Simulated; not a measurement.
# B on Ag(111): change of the work function, part 3 of 4

Wanted: Δφ(θ) for B/Ag(111), starting from the fcc site.

Plane-wave DFT, PBE, built-in PAW.

So far, work function, upper face (eV): step 2 (the clean slab) 4.47; step 3 (37 atoms, coverage 0.111 ML, cell 3x3) 4.73.

### Step 4. The covered slab, k-mesh 6×6×1, coverage 0.25 ML

System of this step: Ag16B (B/Ag(111)). The cell holds 17 atoms: 16 Ag and 1 B. Its edges and angles: a = 5.784 Å, b = 5.784 Å, c = 26.827 Å, α = 90.0°, β = 90.0°, γ = 60.0°. Vacuum lies along c.

Another coverage, to see how the dipoles act on each other as their distance changes.

input.yaml

```yaml
crystal:
  lattice:
    - [5.7841334702, 1.0e-10, 0.0]
    - [2.892066735, 5.0092065241, 0.0]
    - [0.0, 0.0, 26.8272091527]
  atoms:
    - { symbol: Ag, position: [0.0, 0.0, 0.3354802935] }
    - { symbol: Ag, position: [0.1666666667, 0.1666666667, 0.4235014733] }
    - { symbol: Ag, position: [0.3333333333, 0.3333333333, 0.5125409413] }
    - { symbol: Ag, position: [0.0, 0.0, 0.6024197734] }
    - { symbol: Ag, position: [0.0, 0.5, 0.3354802935] }
    - { symbol: Ag, position: [0.1666666667, 0.6666666667, 0.4235014733] }
    - { symbol: Ag, position: [0.3333333333, 0.8333333333, 0.5125409413] }
    - { symbol: Ag, position: [0.0, 0.5, 0.6024197734] }
    - { symbol: Ag, position: [0.5, 0.0, 0.3354802935] }
    - { symbol: Ag, position: [0.6666666667, 0.1666666667, 0.4235014733] }
    - { symbol: Ag, position: [0.8333333333, 0.3333333333, 0.5125409413] }
    - { symbol: Ag, position: [0.5, 0.0, 0.6024197734] }
    - { symbol: Ag, position: [0.5, 0.5, 0.3354802935] }
    - { symbol: Ag, position: [0.6666666667, 0.6666666667, 0.4235014733] }
    - { symbol: Ag, position: [0.8333333333, 0.8333333333, 0.5125409413] }
    - { symbol: Ag, position: [0.5, 0.5, 0.6024197734] }
    - { symbol: B, position: [0.1666666667, 0.1666666667, 0.6645197065] }
kpoints:
  mp_grid: { grid: [6, 6, 1] }
hamiltonian:
  xc: pbe
scf:
  occupations: { method: fermi_dirac, width: 0.1 }
  convergence: { dr2_threshold: 1.0e-08 }
efield:
  axis: 3
  dipole_correction: true
  ramp_position: 0.97
  ramp_width: 0.06
relax:
  f_tol: 0.02
  max_steps: 60
  constraints: [{ sites: [0, 1, 4, 5, 8, 9, 12, 13] }]
output:
  dos: { projected: true, e_range: [-8, 4] }
  write_potential: true
  write_density: true
  volumetric_format: npy
  elf: true
```

Run with:

```bash
$ dft run input.yaml --threads 4 --pin off --max-ram 16384MiB --backend cpu --events-out ev --progress --plain --runs-dir out
```

Numbers of over 12 decimals in the logs are rounded to 6 here.

The log of the run:

```text
[...]
Crystal: 17 atoms, lattice volume = 777.289 Å³
Basis set: ecut = 420 eV, 15233 PW (Γ), exchange–correlation on 80×80×360 points (8 copies of the dense FFT grid, shifted against one another)
Bands: 185, of which v1, the nominal top of the filled ones, is band 154 counted from 1 (153 counted from 0)
Symmetry: 6 space group operations
[...]
k-points: 7 of 36 (time reversal used)
[...]
SCF iter   1: F=—  HF=-121598.613709 eV  |F-HF|=—  |Δ(HF+E_count)|=         —  Δρ=2.35e-3  dr2=3.06e-1  ethr=1.77e-3  p=-0.128 e·Å  D=-2.98e-2 V/Å  ΔV_dip=0.80 eV  dr2_dipole=7.73e-2  V_vac-E_F(+/−)=5.15/4.36 eV  ⟨swp⟩=6.6  Hψ=5047  notcnv=0  defer=97
[...]
SCF iter  10: F=-121598.623305 eV  HF=-121598.623305 eV  |F-HF|=7.45e-9  |Δ(HF+E_count)|=   2.65e-8  Δρ=6.81e-7  dr2=6.64e-9  ethr=3.26e-12  p=-0.094 e·Å  D=-2.20e-2 V/Å  ΔV_dip=0.59 eV  dr2_dipole=3.66e-11  V_vac-E_F(+/−)=5.07/4.48 eV  ⟨swp⟩=15.9  Hψ=9362  notcnv=0
SCF 1 converged in 10 iterations: F = -121598.623305 eV  dr2 = 6.64e-9
[...]
relax step   1: F+E_penalty+E_count = -121598.62330507 eV  Δ(F+E_penalty+E_count) = +0.000e0 eV  max|allowed force component| = 1.770e0 eV/Å  Δτ_max = 0.0000 Å  (10 SCF iters, accepted)
[...]
SCF iter  10: F=-121598.949497 eV  HF=-121598.949497 eV  |F-HF|=2.05e-8  |Δ(HF+E_count)|=   2.59e-8  Δρ=4.84e-7  dr2=1.84e-9  ethr=3.26e-12  p=-0.093 e·Å  D=-2.16e-2 V/Å  ΔV_dip=0.58 eV  dr2_dipole=2.81e-11  V_vac-E_F(+/−)=5.06/4.48 eV  ⟨swp⟩=13.6  Hψ=8549  notcnv=0
SCF 2 converged in 10 iterations: F = -121598.949497 eV  dr2 = 1.84e-9
[...]
relax step   2: F+E_penalty+E_count = -121598.94949661 eV  Δ(F+E_penalty+E_count) = -3.262e-1 eV  max|allowed force component| = 1.221e0 eV/Å  Δτ_max = 0.1948 Å  (10 SCF iters, accepted)
SCF iter   1: F=—  HF=-121599.122259 eV  |F-HF|=—  |Δ(HF+E_count)|=         —  Δρ=4.05e-3  dr2=3.21e-1  ethr=1.35e-3  p=-0.093 e·Å  D=-2.16e-2 V/Å  ΔV_dip=0.58 eV  dr2_dipole=3.38e-2  V_vac-E_F(+/−)=5.09/4.51 eV  ⟨swp⟩=3.9  Hψ=2662  notcnv=0  defer=121
[...]
SCF iter  10: F=-121599.070588 eV  HF=-121599.070588 eV  |F-HF|=6.56e-9  |Δ(HF+E_count)|=   5.49e-8  Δρ=4.56e-7  dr2=1.72e-9  ethr=3.26e-12  p=-0.088 e·Å  D=-2.06e-2 V/Å  ΔV_dip=0.55 eV  dr2_dipole=2.36e-11  V_vac-E_F(+/−)=5.03/4.48 eV  ⟨swp⟩=13.3  Hψ=8568  notcnv=0
SCF 3 converged in 10 iterations: F = -121599.070588 eV  dr2 = 1.72e-9
[...]
relax step   3: F+E_penalty+E_count = -121599.07058814 eV  Δ(F+E_penalty+E_count) = -1.211e-1 eV  max|allowed force component| = 4.979e-1 eV/Å  Δτ_max = 0.1948 Å  (10 SCF iters, accepted)
[...]
relax step   4: F+E_penalty+E_count = -121599.09336512 eV  Δ(F+E_penalty+E_count) = -2.278e-2 eV  max|allowed force component| = 2.041e-1 eV/Å  Δτ_max = 0.1198 Å  (9 SCF iters, accepted)
SCF iter   1: F=—  HF=-121599.102922 eV  |F-HF|=—  |Δ(HF+E_count)|=         —  Δρ=9.74e-4  dr2=9.65e-3  ethr=2.53e-5  p=-0.086 e·Å  D=-2.01e-2 V/Å  ΔV_dip=0.54 eV  dr2_dipole=3.23e-4  V_vac-E_F(+/−)=5.01/4.47 eV  ⟨swp⟩=3.3  Hψ=3015  notcnv=0  defer=130
[...]
SCF iter   9: F=-121599.101012 eV  HF=-121599.101012 eV  |F-HF|=4.39e-9  |Δ(HF+E_count)|=   2.89e-8  Δρ=3.82e-7  dr2=1.56e-9  ethr=3.26e-12  p=-0.088 e·Å  D=-2.04e-2 V/Å  ΔV_dip=0.55 eV  dr2_dipole=1.42e-11  V_vac-E_F(+/−)=5.02/4.48 eV  ⟨swp⟩=12.4  Hψ=8550  notcnv=0
SCF 5 converged in 9 iterations: F = -121599.101012 eV  dr2 = 1.56e-9
relax step   5: F+E_penalty+E_count = -121599.10101227 eV  Δ(F+E_penalty+E_count) = -7.647e-3 eV  max|allowed force component| = 1.444e-2 eV/Å  Δτ_max = 0.0639 Å  (9 SCF iters, accepted)
[...]
SCF converged after 9 iterations
Free energy (F): -121599.101012 eV
[...]
Internal energy: -121598.881641 eV  (E = F + TS)
E sigma→0 (E₀):  -121598.991327 eV
Entropy (-TS):   -0.219371 eV (-12.904 meV/atom)
Fermi energy:    3.169354 eV
Dipole field:    D = -0.020410 V/Å  (p = -0.087672 e·Å, saw-weighted, corrected)
Work function:   Φ+ = 5.0238 eV   Φ− = 4.4763 eV
[...]
--- Forces (eV/Å), atoms counted from 1 ---
  atom   1  Ag     0.04496804     0.02596231    -0.15292175
  atom   2  Ag     0.00000000    -0.00000000     0.13271062
  atom   3  Ag    -0.00308369    -0.00178037     0.00200158
  atom   4  Ag     0.00884525     0.00510681    -0.00474059
  atom   5  Ag     0.00000000    -0.05192462    -0.15292175
  atom   6  Ag     0.01915724    -0.01106043     0.16911785
  atom   7  Ag    -0.00000000     0.00356074     0.00200158
  atom   8  Ag     0.00000000    -0.01021362    -0.00474059
  atom   9  Ag    -0.04496804     0.02596231    -0.15292175
  atom  10  Ag    -0.00000000     0.02212087     0.16911785
  atom  11  Ag     0.00308369    -0.00178037     0.00200158
  atom  12  Ag    -0.00884525     0.00510681    -0.00474059
  atom  13  Ag     0.00000000    -0.00000000    -0.18016538
  atom  14  Ag    -0.01915724    -0.01106043     0.16911785
  atom  15  Ag    -0.00000000     0.00000000     0.00736164
  atom  16  Ag     0.00000000    -0.00000000     0.01417665
  atom  17  B     -0.00000000     0.00000000    -0.01444499
  max |Σ_I F_I| component: 9.82e-6 eV/Å
--- Band table (eV; the first three rows and the last of 7) ---
  k-point 0: bands = [... 150 lower, 3.0696, 3.0696, 3.5815, 3.6088, 3.6088, 4.1845, 4.1845, 4.3203, ... 27 higher]
  k-point 1: bands = [... 150 lower, 2.8116, 2.8678, 3.1172, 3.3485, 3.3832, 3.6010, 4.2103, 4.3786, ... 27 higher]
  k-point 2: bands = [... 150 lower, 2.3936, 2.6603, 2.8449, 3.1550, 3.3395, 3.6706, 4.2553, 4.2800, ... 27 higher]
  k-point 6: bands = [... 150 lower, 1.3866, 1.9181, 2.0042, 2.9909, 3.5430, 4.0142, 4.7679, 5.4397, ... 27 higher]
--- Relaxed structure (5 steps of the walk, 5 accepted, 0 SCFs on fresh bases) ---
  F+E_penalty+E_count = -121599.10101227 eV   max|allowed force component| = 1.444e-2 eV/Å
  atoms:
[...]
- { symbol: Ag, position: [0.166667, 0.166667, 0.423501] }
    - { symbol: Ag, position: [0.333497, 0.333497, 0.512874] }
    - { symbol: Ag, position: [-0.00499376, -0.00499376, 0.603282] }
    - { symbol: Ag, position: [0.0, 0.500000, 0.335480] }
    - { symbol: Ag, position: [0.166667, 0.666667, 0.423501] }
    - { symbol: Ag, position: [0.333497, 0.833006, 0.512874] }
    - { symbol: Ag, position: [-0.00499376, 0.509988, 0.603282] }
    - { symbol: Ag, position: [0.5, -1.795949010166454e-17, 0.335480] }
    - { symbol: Ag, position: [0.666667, 0.166667, 0.423501] }
    - { symbol: Ag, position: [0.833006, 0.333497, 0.512874] }
    - { symbol: Ag, position: [0.509988, -0.00499376, 0.603282] }
    - { symbol: Ag, position: [0.500000, 0.500000, 0.335480] }
    - { symbol: Ag, position: [0.666667, 0.666667, 0.423501] }
    - { symbol: Ag, position: [0.833333, 0.833333, 0.512889] }
    - { symbol: Ag, position: [0.500000, 0.500000, 0.604984] }
    - { symbol: B, position: [0.166667, 0.166667, 0.647915] }
```

The job ended after 2.6 min (4 threads of Intel Xeon Platinum 8259CL at 2.50GHz (Skylake/Cascade Lake), shared host; peak memory 3.4 GiB).

The steps of the relaxation:

| step | energy less that of the first step (eV) | largest force component (eV/Å) |
| --- | --- | --- |
| 1 | 0.0000 | 1.7697 |
| 2 | -0.3262 | 1.2215 |
| 3 | -0.4473 | 0.4979 |
| 4 | -0.4701 | 0.2041 |
| 5 | -0.4777 | 0.0144 |

The run keeps the 6 symmetry operations that it works with, so distortions that break them were not tested.

The atoms that moved most (Å):

| atom | dx | dy | dz | length |
| --- | --- | --- | --- | --- |
| B17 | 0.000 | 0.000 | -0.445 | 0.445 |
| Ag16 | 0.000 | 0.000 | 0.069 | 0.069 |
| Ag4 | -0.043 | -0.025 | 0.023 | 0.055 |
| Ag12 | 0.043 | -0.025 | 0.023 | 0.055 |
| Ag8 | 0.000 | 0.050 | 0.023 | 0.055 |
| Ag15 | 0.000 | 0.000 | 0.009 | 0.009 |
| Ag7 | 0.000 | -0.002 | 0.009 | 0.009 |
| Ag11 | -0.001 | 0.001 | 0.009 | 0.009 |

Final coordinates:

```xyz
17
Lattice="5.7841 0.0000 0.0000 2.8921 5.0092 0.0000 0.0000 0.0000 26.8272" Properties=species:S:1:pos:R:3
Ag    0.0000    0.0000    9.0000
Ag    1.4460    0.8349   11.3614
Ag    2.8935    1.6706   13.7590
Ag   -0.0433   -0.0250   16.1844
Ag    1.4460    2.5046    9.0000
Ag    2.8921    3.3395   11.3614
Ag    4.3381    4.1727   13.7590
Ag    1.4460    2.5546   16.1844
Ag    2.8921    0.0000    9.0000
Ag    4.3381    0.8349   11.3614
Ag    5.7827    1.6706   13.7590
Ag    2.9354   -0.0250   16.1844
Ag    4.3381    2.5046    9.0000
Ag    5.7841    3.3395   11.3614
Ag    7.2302    4.1743   13.7594
Ag    4.3381    2.5046   16.2300
B     1.4460    0.8349   17.3817
```

Numbers from this step:

```yaml
energy_at_zero_smearing: -121598.9913 eV
work_function_upper_face: 5.024 eV
work_function_lower_face: 4.476 eV
dipole_along_the_normal: -0.08767 e·Å
step_between_the_vacuum_levels: 0.5475 eV
```

The density of states has structure finer than the step of the table below, so its rows give means over 0.25 eV, whole bins alone (the curve runs from -8 to 1.98 eV). Peaks (eV: height): -5.260: 83.5, -4.780: 63.0, -4.570: 86.8, -4.390: 99.4, -3.550: 77.2, -3.070: 74.8, -2.980: 68.9.

Table of density of states by energy, zero at the Fermi level; means over each step:

| energy (eV) | density of states (states/eV a cell) |
| --- | --- |
| -7.50 | 0 |
| -7.25 | 0.304 |
| -7.00 | 1.25 |
| -6.75 | 1.40 |
| -6.50 | 1.96 |
| -6.25 | 11.2 |
| -6.00 | 34.4 |
| -5.75 | 50.7 |
| -5.50 | 45.0 |
| -5.25 | 45.9 |
| -5.00 | 35.2 |
| -4.75 | 50.1 |
| -4.50 | 64.6 |
| -4.25 | 49.4 |
| -4.00 | 45.7 |
| -3.75 | 49.0 |
| -3.50 | 58.8 |
| -3.25 | 47.3 |
| -3.00 | 56.0 |
| -2.75 | 11.2 |
| -2.50 | 2.22 |
| -2.25 | 6.43 |
| -2.00 | 2.42 |
| -1.75 | 4.76 |
| -1.50 | 3.96 |
| -1.25 | 3.72 |
| -1.00 | 4.37 |
| -0.75 | 4.48 |
| -0.50 | 4.70 |
| -0.25 | 5.16 |
| 0.00 | 5.97 |
| 0.25 | 6.23 |
| 0.50 | 6.02 |
| 0.75 | 2.69 |
| 1.00 | 3.61 |
| 1.25 | 9.42 |
| 1.50 | 5.86 |
| 1.75 | 4.44 |

Projected DOS per atom over height of the atomic layer and energy from the Fermi level. Layers: Ag4 Ag4 Ag4 Ag4 B from below.

Ten even steps from '_' (0.00 states/eV) to '@' (4.06 states/eV), each cell a mean:
```
________..
________::
________::
________--
________::
________::
________..
________..
__________
________..
------..__
@@%%%%**__
@@**%%##__
@@****##__
%%@@%%%%__
++++**##..
**%%**##__
::##++++..
______..__
__________
__________
__________
```
Columns: height of the atomic layer (Å) from 9 to 17.4 (not evenly spaced); rows upwards: energy from the Fermi level (eV) from -7.96 to 1.95.

ELF in the ca plane at fractional y = 0.167, with atoms of Ag and B within 0.2 Å of it. It is the smooth field of the valence electrons, not physical close to the nuclei.

Values, 8 rows by 16 columns, each cell a mean:
```
0.32 0.17 0.17 0.17 0.24 0.30 0.17 0.30 0.28 0.40 0.15 0.01 0.00 0.00 0.00 0.00
0.21 0.18 0.39 0.26 0.19 0.20 0.17 0.22 0.18 0.11 0.02 0.00 0.00 0.00 0.00 0.00
0.19 0.23 0.69 0.42 0.19 0.17 0.17 0.20 0.18 0.06 0.01 0.00 0.00 0.00 0.00 0.00
0.21 0.18 0.42 0.27 0.19 0.19 0.17 0.22 0.18 0.10 0.02 0.00 0.00 0.00 0.00 0.00
0.32 0.17 0.17 0.17 0.24 0.29 0.17 0.30 0.27 0.37 0.13 0.01 0.00 0.00 0.00 0.00
0.21 0.18 0.39 0.26 0.19 0.20 0.16 0.23 0.57 0.76 0.41 0.05 0.00 0.00 0.00 0.00
0.19 0.22 0.69 0.42 0.19 0.17 0.15 0.29 0.28 0.65 0.54 0.07 0.00 0.00 0.00 0.00
0.21 0.18 0.42 0.28 0.18 0.19 0.16 0.24 0.56 0.76 0.43 0.05 0.00 0.00 0.00 0.00
```
Columns run along c (16.0 Å, from fractional 0.33 to 0.92 of the cell), rows up along a (5.8 Å). Atoms in or near the plane, at fractional coordinates: Ag at (0.42, 0.17), Ag at (0.42, 0.67), B at (0.65, 0.17).

Electrostatic potential energy in the ca plane at fractional y = 0.167, with atoms of Ag and B within 0.2 Å of it. With pseudopotentials it is smooth inside the atoms' cores, unlike the true potential.

Ten even steps from '0' (-30 eV) to '9' (8 eV), each cell a mean:
```
44689988899864468886457899999999999999999999
44689988899864468886447899999999999999999999
66888754578886678987668999999999999999999999
88898400048988889998889999999999999999999999
99997200027999999999999999999999999999999999
88997300027999899999889999999999999999999999
77888621258987789998778999999999999999999999
55789876789875568887557899999999999999999999
44689988899864458886447899999999999999999999
55789876789875568987667889999999999999999999
78888621258987789998877546899999999999999999
99997300027999899999884002799999999999999999
99997200027999999999872000799999999999999999
88898400048988889998875114899999999999999999
66788754578886678988777778999999999999999999
```
Columns run along c (16.0 Å, from fractional 0.33 to 0.92 of the cell; values clipped at the 3rd and 97th percentile), rows up along a (5.8 Å). Atoms in or near the plane, at fractional coordinates: Ag at (0.42, 0.17), Ag at (0.42, 0.67), B at (0.65, 0.17).

Valence density in the ca plane at fractional y = 0.167, with atoms of Ag and B within 0.2 Å of it. It is the smooth field of the valence electrons, not physical close to the nuclei.

Ten steps, logarithmic in the rise over the least value, from '0' (0 e/Å³) to '9' (18 e/Å³), each cell a mean:
```
44311111111124432123442210000000000000000000
44311112111124432123442100000000000000000000
32211244421123321112322100000000000000000000
11112478752111111111111000000000000000000000
11112699962111110011111000000000000000000000
11112589852111111011111000000000000000000000
22111366631112211112221100000000000000000000
43211123211123331112332100000000000000000000
44311111111134432123442110000000000000000000
33211123211123331112332211000000000000000000
22111366631112211111222322100000000000000000
11112589852111111001123322100000000000000000
11112699962111110001123222200000000000000000
11112478752111111011122332100000000000000000
33211244421122321112232221100000000000000000
```
Columns run along c (16.0 Å, from fractional 0.33 to 0.92 of the cell), rows up along a (5.8 Å). Atoms in or near the plane, at fractional coordinates: Ag at (0.42, 0.17), Ag at (0.42, 0.67), B at (0.65, 0.17).

The relaxation took 5 steps and lowered the energy by 0.48 eV; the largest force on the free atoms ends at 0.014 eV/Å.

By hand: a sheet of dipoles makes a step −p/(ε₀A) in the electron's potential. With e/ε₀ = 180.95 V·Å, p = -0.08767 e·Å and A = 28.97 Å², that is −180.95 × (-0.08767) / 28.97 = +0.548 eV, and the two vacuum levels of the run differ by +0.548 eV.

The covered face has 5.02 eV, +0.55 eV against the clean one; the bare back face has moved by +0.03 eV, a measure of how thin the slab is.

### Step 5. The covered slab, k-mesh 6×6×1, coverage 0.5 ML

System of this step: Ag8B (B/Ag(111)). The cell holds 18 atoms: 16 Ag and 2 B. Cell: a = 5.784 Å, b = 5.784 Å, c = 26.827 Å, α = 90.0°, β = 90.0°, γ = 60.0°. Vacuum lies along c.

Another coverage, to see how the dipoles act on each other as their distance changes.

input.yaml, as its differences from that of step 4:

```diff
@@ -23,2 +23,3 @@
     - { symbol: B, position: [0.1666666667, 0.1666666667, 0.6645197065] }
+    - { symbol: B, position: [0.6666666667, 0.1666666667, 0.6645197065] }
 kpoints:
```

The log of the run:

```text
[...]
Crystal: 18 atoms, lattice volume = 777.289 Å³
Basis set: ecut = 420 eV, 15233 PW (Γ), exchange–correlation on 80×80×360 points (8 copies of the dense FFT grid, shifted against one another)
Bands: 186, of which v1, the nominal top of the filled ones, is band 155 counted from 1 (154 counted from 0)
Symmetry: 4 space group operations
[...]
- { symbol: Ag, position: [0.500000, 0.5, 0.335480] }
    - { symbol: Ag, position: [0.666667, 0.6666666667, 0.423501] }
    - { symbol: Ag, position: [0.832515, 0.834970, 0.512925] }
    - { symbol: Ag, position: [0.496991, 0.506018, 0.604639] }
    - { symbol: B, position: [0.163450, 0.173099, 0.654451] }
    - { symbol: B, position: [0.663450, 0.173099, 0.654451] }
[key lines of the parts left out:]
SCF converged after 7 iterations
Free energy (F): -121751.707860 eV
Fermi energy:    3.301665 eV
Dipole field:    D = -0.023652 V/Å  (p = -0.101600 e·Å, saw-weighted, corrected)
Work function:   Φ+ = 5.1420 eV   Φ− = 4.5074 eV
```

The job ended after 4.8 min (4 threads; peak memory 3.9 GiB).

Relaxation path:

| step | energy less that of the first step (eV) | largest force component (eV/Å) |
| --- | --- | --- |
| 1 | 0.0000 | 1.0210 |
| 2 | -0.2708 | 0.6695 |
| 3 | -0.3442 | 0.5624 |
| 4 | -0.3892 | 0.0287 |
| 5 | -0.3896 | 0.0053 |

Forces are held to the 4 operations that the run works with; a distortion that breaks them can't arise in this run.

The atoms that moved most (Å):

| atom | dx | dy | dz | length |
| --- | --- | --- | --- | --- |
| B18 | 0.000 | 0.032 | -0.270 | 0.272 |
| B17 | 0.000 | 0.032 | -0.270 | 0.272 |
| Ag4 | 0.000 | -0.059 | 0.056 | 0.081 |
| Ag12 | 0.000 | -0.059 | 0.056 | 0.081 |
| Ag8 | 0.000 | 0.030 | 0.060 | 0.067 |
| Ag16 | 0.000 | 0.030 | 0.060 | 0.067 |
| Ag11 | 0.000 | 0.010 | 0.017 | 0.020 |
| Ag3 | 0.000 | 0.010 | 0.017 | 0.020 |

The relaxed structure:

```
Ag B
1.0
     5.78413    0.00000    0.00000
     2.89207    5.00921    0.00000
     0.00000    0.00000   26.82721
Ag B
16 2
Cartesian
  0.0000 0.0000 9.0000
  1.4460 0.8349 11.3614
  2.8921 1.6796 13.7675
  0.0000 -0.0586 16.2175
  1.4460 2.5046 9.0000
  2.8921 3.3395 11.3614
  4.3381 4.1825 13.7604
  1.4460 2.5347 16.2208
  2.8921 0.0000 9.0000
  4.3381 0.8349 11.3614
  5.7841 1.6796 13.7675
  2.8921 -0.0586 16.2175
  4.3381 2.5046 9.0000
  5.7841 3.3395 11.3614
  7.2302 4.1825 13.7604
  4.3381 2.5347 16.2208
  1.4460 0.8671 17.5571
  4.3381 0.8671 17.5571
```

(Part 3 of 4 ends here.)

[Logs are printed without paths, hosts, clocks, repeated set-up lines and the standing remarks that a program may print on its own settings, such as how far it seeks lower states.]

[Hosts, paths, dates, database ids (printed as entryN), source tags and the programs' standing remarks are cut or masked in the printed files.]

[Maps of the electrostatic potential energy from the program leave out the sawtooth potential of an applied field or a dipole correction, so their vacuum need not be flat; planar profiles and work functions include it.]
